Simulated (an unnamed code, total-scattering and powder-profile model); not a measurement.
**What does this PDF say?**

The sample is crystalline SbMo2N. G(r) = 4πr[ρ(r) − ρ₀] is calculated in real space: each pair gives a Gaussian of variance (Ui + Uj)(1 − δ₂/r² + Qbroad²r²) and weight bi bj/⟨b⟩², damped by exp(−(Qdamp r)²/2) and cut at Qmax. Settings: neutron weights, Uiso Sb 0.0066, Mo 0.0076, N 0.0133 Å², Qmax 30 Å⁻¹, Qdamp 0.02 Å⁻¹, Qbroad 0.02 Å⁻¹, δ₂ 1 Å², r up to 10.0 Å.

```tsv
r (Å)	G (Å⁻²)
0.90	-0.75
1.05	-0.88
1.20	-1.00
1.35	-1.13
1.50	-1.25
1.65	-1.37
1.80	-1.36
1.95	0.03
2.10	3.32
2.25	2.07
2.40	-1.17
2.55	-1.39
2.70	-0.01
2.85	0.86
3.00	-0.28
3.15	-0.36
3.30	2.82
3.45	1.61
3.60	0.01
3.75	-0.15
3.90	-0.05
4.05	-0.30
4.20	-1.27
4.35	-0.83
4.50	-1.96
4.65	-3.43
4.80	-2.94
4.95	-1.19
5.10	1.35
5.25	3.23
5.40	3.01
5.55	3.12
5.70	1.59
5.85	0.56
6.00	-1.09
6.15	-3.29
6.30	-3.99
6.45	-1.84
6.60	0.08
6.75	-1.43
6.90	-0.90
7.05	2.64
7.20	4.59
7.35	3.57
7.50	-0.03
7.65	-1.36
7.80	-0.93
7.95	0.01
8.10	-0.39
8.25	-2.08
8.40	-1.25
8.55	0.80
8.70	4.18
8.85	4.56
9.00	0.53
9.15	-2.49
9.30	-2.87
9.45	-3.76
9.60	-3.00
9.75	0.80
9.90	3.14
```

**Question.** Assign the peaks at low r and give the coordination.

| maximum (Å) | G (Å⁻²) | heaviest pairs near it |
| --- | --- | --- |
| 2.15 | 3.6 | Mo–N 2.148 Å, 3 per Mo on average |
| 2.86 | 0.9 | Sb–Mo 2.904 Å, 6 per Sb on average |
| 3.34 | 3.1 | Mo–Mo 3.336 Å, 6 per Mo on average; N–N 3.336 Å, 6 per N on average; Sb–Sb 3.336 Å, 6 per Sb on average |

Weights bi bj/⟨b⟩² an atom pair: Sb–Sb 0.62, Sb–Mo 0.74, Sb–N 1.04, Mo–Mo 0.90, Mo–N 1.25, N–N 1.74.

Further pairs under 3.3 Å, not among the heaviest above: Mo–Mo 2.706 Å, 3 per Mo.

Some elements scatter nearly alike (Sb and Mo), so their split among the neighbours comes from the model, not from G(r).

Below the shortest distance G follows −4πρ₀r with ρ₀ = 0.0664 Å⁻³, a slope of -0.835 Å⁻³. The cut at Qmax adds ripples of period 2π/Qmax = 0.21 Å.

The structure:

Space group P6_3/mmc (no. 194), a = 3.3356 Å, c = 12.4970 Å.

```csv
site,atom,x,y,z
2d,Sb,2/3,1/3,1/4
4f,Mo,1/3,2/3,0.0761
2a,N,0,0,1/2
```

A made-up structure: cell and coordinates come from a PBE relaxation of a made-up starting structure.

The run (unnamed code, cell relaxation, PBE, SbMo2N, 8 atoms, k-mesh 9×9×3, cutoff 420 eV) took 24 s on 4 threads of Intel Xeon Platinum 8375C at 2.90GHz (Ice Lake), shared host.

[Logs are printed without paths, hosts, clocks, repeated set-up lines and the standing remarks that a program may print on its own settings, such as how far it seeks lower states.]

[A formula made up here can match a known compound.]
